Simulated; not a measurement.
# Collinear magnetic orders of 1 ML Co on Pd(111), hcp site, 3 substrate layers, part 2 of 2

Does 1 ML Co on Pd(111), hcp site, 3 substrate layers prefer parallel or opposed moments?

Plane-wave spin-polarised DFT; first run at PBE; each input names its own settings.

So far: The structure; Coarse relaxation; Relaxation.

## 4. Start 1: ferro +

Level of this step: PBE; plane-wave spin-polarised DFT, collinear, PAW, self-consistent single point; PAW set soft_1.

The first start has every moment pointing the same way.

input.yaml

```yaml
crystal:
  lattice:
    - [2.75276691, -2.9e-07, 0.0]
    - [-1.37638321, 2.38396622, 0.0]
    - [0.0, 0.0, 20.586178]
  atoms:
    - { symbol: Pd, position: [0.0, 0.0, 0.33632172] }
    - { symbol: Pd, position: [0.66666667, 0.33333333, 0.44852506] }
    - { symbol: Pd, position: [0.33333333, 0.66666667, 0.5620836] }
    - { symbol: Co, position: [0.66666667, 0.33333333, 0.66068063], spin: 2.0 }
magnetization:
  spin_polarized: true
kpoints:
  mp_grid: { grid: [16, 16, 1] }
hamiltonian:
  xc: pbe
  pseudopotentials: { kind: paw, paw: { folder: soft_1 } }
scf:
  occupations: { method: fermi_dirac, width: 0.15 }
  lower_state_search: "off"
checkpoint:
  write: ground.run
  compress: false
  write_wavefunctions: false
  write_every: 100000
```

On the command line:

```
$ dft run input.yaml --threads 4 --pin off --max-ram 8192MiB --backend cpu --events-out ev --progress --plain --runs-dir out
```

Numbers of over 12 decimals in the logs are rounded to 6 here.

The program printed:

```text
[...]
Crystal: 4 atoms, lattice volume = 135.097 Å³
Basis set: ecut = 420 eV, 2619 PW (Γ)
Bands: 45, of which v1, the nominal top of the filled ones, is band 36 counted from 1 (35 counted from 0)
Symmetry: 6 space group operations
[...]
k-points: 30 of 256 (time reversal used)
[...]
Starting moments: Σ|m| = 2 μB on 1 of 4 sites
[...]
SCF iter   1: F=—  HF=-26057.971981 eV  |F-HF|=—  |Δ(HF+E_count)|=         —  Δρ=1.96e-1 (↑9.13e-2 ↓1.96e-1)  dr2=4.08e2  dr2_m=5.92e0  M=0.114 μB ∫|m|=0.182 μB  β_m=0.30  ethr=3.10e-3  ⟨swp⟩=8.6  Hψ=11702  notcnv=0
[...]
SCF iter  26: F=-26043.455571 eV  HF=-26043.455571 eV  |F-HF|=2.69e-9  |Δ(HF+E_count)|=   4.14e-9  Δρ=1.40e-6 (↑1.13e-6 ↓1.40e-6)  dr2=5.81e-9  dr2_m=1.61e-9  M=2.442 μB ∫|m|=2.683 μB  ethr=1.41e-10  ⟨swp⟩=2.3  Hψ=5147  notcnv=0
SCF 1 converged in 26 iterations: F = -26043.455571 eV  dr2 = 5.81e-9
[...]
SCF converged after 26 iterations
Magnetization: 2.4420 μB (36.7210 up, 34.2790 down)
Absolute magnetization: 2.6840 μB (∫|ρ↑−ρ↓|, with the PAW one-centre terms)
[...]
Per-site moments (μB) at R_I (Å): [(0.042057, 1.135516), (0.105849, 1.135516), (0.322760, 1.063397), (2.065354, 1.063397)]
Free energy (F): -26043.455571 eV
[...]
Internal energy: -26042.993438 eV  (E = F + TS)
E sigma→0 (E₀):  -26043.224504 eV
Entropy (-TS):   -0.462133 eV (-115.533 meV/atom)
Fermi energy:    5.106131 eV
[...]
```

The job ended after 14 s (4 threads of Arm Neoverse V2, shared host; peak memory 0.54 GiB; 54 s of CPU time).

Reading the cycles: dr2 is the Hartree energy of the density residual (eV), the measure of convergence; HF is the Harris–Foulkes estimate of the energy, which meets the free energy F at convergence.

Site moment by atom:

```
atom  site moment (μB)
 Pd1              0.04
 Pd2              0.11
 Pd3              0.32
 Co4              2.07
```

The run ends ferromagnetic, with moments up to 2.07 μB.

## 5. Run 2 (antiferro q=(0,1/2,0) +−)

Wavevectors q are in fractions of the reciprocal vectors of the first cell as typed.

Opposed moments come next; the k mesh has the same density, so that energies compare.

The cell is doubled to 8 atoms to hold this order.

input.yaml, the sections that differ from step 4:

```yaml
crystal:
  lattice:
    - [2.75276691, -2.9e-07, 0.0]
    - [-2.75276642, 4.76793244, 0.0]
    - [0.0, 0.0, 20.586178]
  atoms:
    - { symbol: Pd, position: [0.0, 0.0, 0.33632172] }
    - { symbol: Pd, position: [0.0, 0.5, 0.33632172] }
    - { symbol: Pd, position: [0.66666667, 0.166666665, 0.44852506] }
    - { symbol: Pd, position: [0.66666667, 0.666666665, 0.44852506] }
    - { symbol: Pd, position: [0.33333333, 0.333333335, 0.5620836] }
    - { symbol: Pd, position: [0.33333333, 0.833333335, 0.5620836] }
    - { symbol: Co, position: [0.66666667, 0.166666665, 0.66068063], spin: 2.0 }
    - { symbol: Co, position: [0.66666667, 0.666666665, 0.66068063], spin: -2.0 }
kpoints:
  mp_grid: { grid: [16, 8, 1] }
# magnetization, hamiltonian, scf, checkpoint: as in step 4
```

The program printed:

```text
[...]
Crystal: 8 atoms, lattice volume = 270.194 Å³
Basis set: ecut = 420 eV, 5247 PW (Γ)
Bands: 90, of which v1, the nominal top of the filled ones, is band 71 counted from 1 (70 counted from 0)
Symmetry: 2 space group operations
[...]
k-points: 41 of 128 (time reversal used)
[...]
Starting moments: Σ|m| = 4 μB on 2 of 8 sites
Starting magnetic order: antiferromagnet; a translation exchanges its spin sublattices: spin-degenerate at every k-point
[...]
SCF iter   1: F=—  HF=-52115.993493 eV  |F-HF|=—  |Δ(HF+E_count)|=         —  Δρ=1.52e-1 (↑1.52e-1 ↓1.52e-1)  dr2=8.17e2  dr2_m=1.16e1  M=0.000 μB ∫|m|=0.361 μB  β_m=0.30  ethr=3.10e-3  ⟨swp⟩=7.2  Hψ=15245  notcnv=0  defer=68
[...]
SCF iter  33: F=-52086.514409 eV  HF=-52086.514409 eV  |F-HF|=1.00e-8  |Δ(HF+E_count)|=   6.87e-7  Δρ=1.73e-6 (↑1.73e-6 ↓1.73e-6)  dr2=2.04e-8  dr2_m=2.65e-9  M=0.000 μB ∫|m|=4.279 μB  ethr=7.04e-11  ⟨swp⟩=1.6  Hψ=7804  notcnv=0
SCF 1 converged in 33 iterations: F = -52086.514409 eV  dr2 = 2.04e-8
[...]
SCF converged after 33 iterations
Magnetization: 0.0000 μB (71.0000 up, 71.0000 down)
Absolute magnetization: 4.2927 μB (∫|ρ↑−ρ↓|, with the PAW one-centre terms)
[...]
Per-site moments (μB) at R_I (Å): [(-0.014894, 1.135516), (0.014894, 1.135516), (-0.000321365, 1.135516), (0.000321365, 1.135516), (0.058113, 1.063397), (-0.058113, 1.063397), (1.905813, 1.063397), (-1.905813, 1.063397)]
Free energy (F): -52086.514409 eV
[...]
Internal energy: -52085.384354 eV  (E = F + TS)
E sigma→0 (E₀):  -52085.949382 eV
Entropy (-TS):   -1.130055 eV (-141.257 meV/atom)
Fermi energy:    5.115816 eV
[...]
```

Wall time 51 s (4 threads); peak memory 1.4 GiB.

Site moment by atom:

```
atom  site moment (μB)
 Pd1             -0.01
 Pd2              0.01
 Pd3              0.00
 Pd4              0.00
 Pd5              0.06
 Pd6             -0.06
 Co7              1.91
 Co8             -1.91
```

The run ends antiferromagnetic, with moments up to 1.91 μB, 49.6 meV an atom above the first run in free energy.

## 6. Energies of the orders

Lowest of the starts tried; no proof of the ground state. Ranking, by row:

```
             typed order        final state  order kept  energy over the lowest (meV an atom)  energy (meV a magnetic atom)  largest moment (μB)  net moment (μB a cell)  atoms
                 ferro +      ferromagnetic         yes                                     0                             0                2.065                   2.442      4
antiferro q=(0,1/2,0) +-  antiferromagnetic         yes                                 49.59                         198.4                1.906                       0      8
```

## 7. What came out

| Item | Value |
| --- | --- |
| lowest state found | ferromagnetic (typed ferro +) |
| largest site moment in that state | 2.07 μB |
| net moment a cell in that state | 2.44 μB |
| next state | antiferromagnetic, 198 meV a magnetic atom higher |

Of the runs that finished, the ferromagnetic state from the start «ferro +» lies lowest, with moments up to 2.07 μB, 198 meV a magnetic atom below the next, an antiferromagnetic state. These are free energies at a smearing of 0.15 eV; extrapolated to zero width the step to the next state is 250 meV a magnetic atom.

To bear in mind: Only free energies at a smearing of 0.15 eV are compared; with states at the Fermi level the differences shift at zero width. Only 2 distinct end states were reached, which is no proof of the ground state: further patterns and wavevectors are not in the ranking. The self-consistent state leaves out spin–orbit coupling, though moments sit on 4d or 5d atoms. The program's own search for lower states was off in the run that this rests on.

[Logs and program files are shortened in this print: banners, set-up blocks, solver, clock and traceback lines can be left out without a mark of their own.]

[Logs are printed without paths, hosts, clocks, repeated set-up lines and the standing remarks that a program may print on its own settings, such as how far it seeks lower states.]

[Hosts, paths, dates, database ids (printed as entryN), source tags and the programs' standing remarks are cut or masked in the printed files.]

[Where a cell is said to come from a database of computed structures, the database is the Materials Project.]
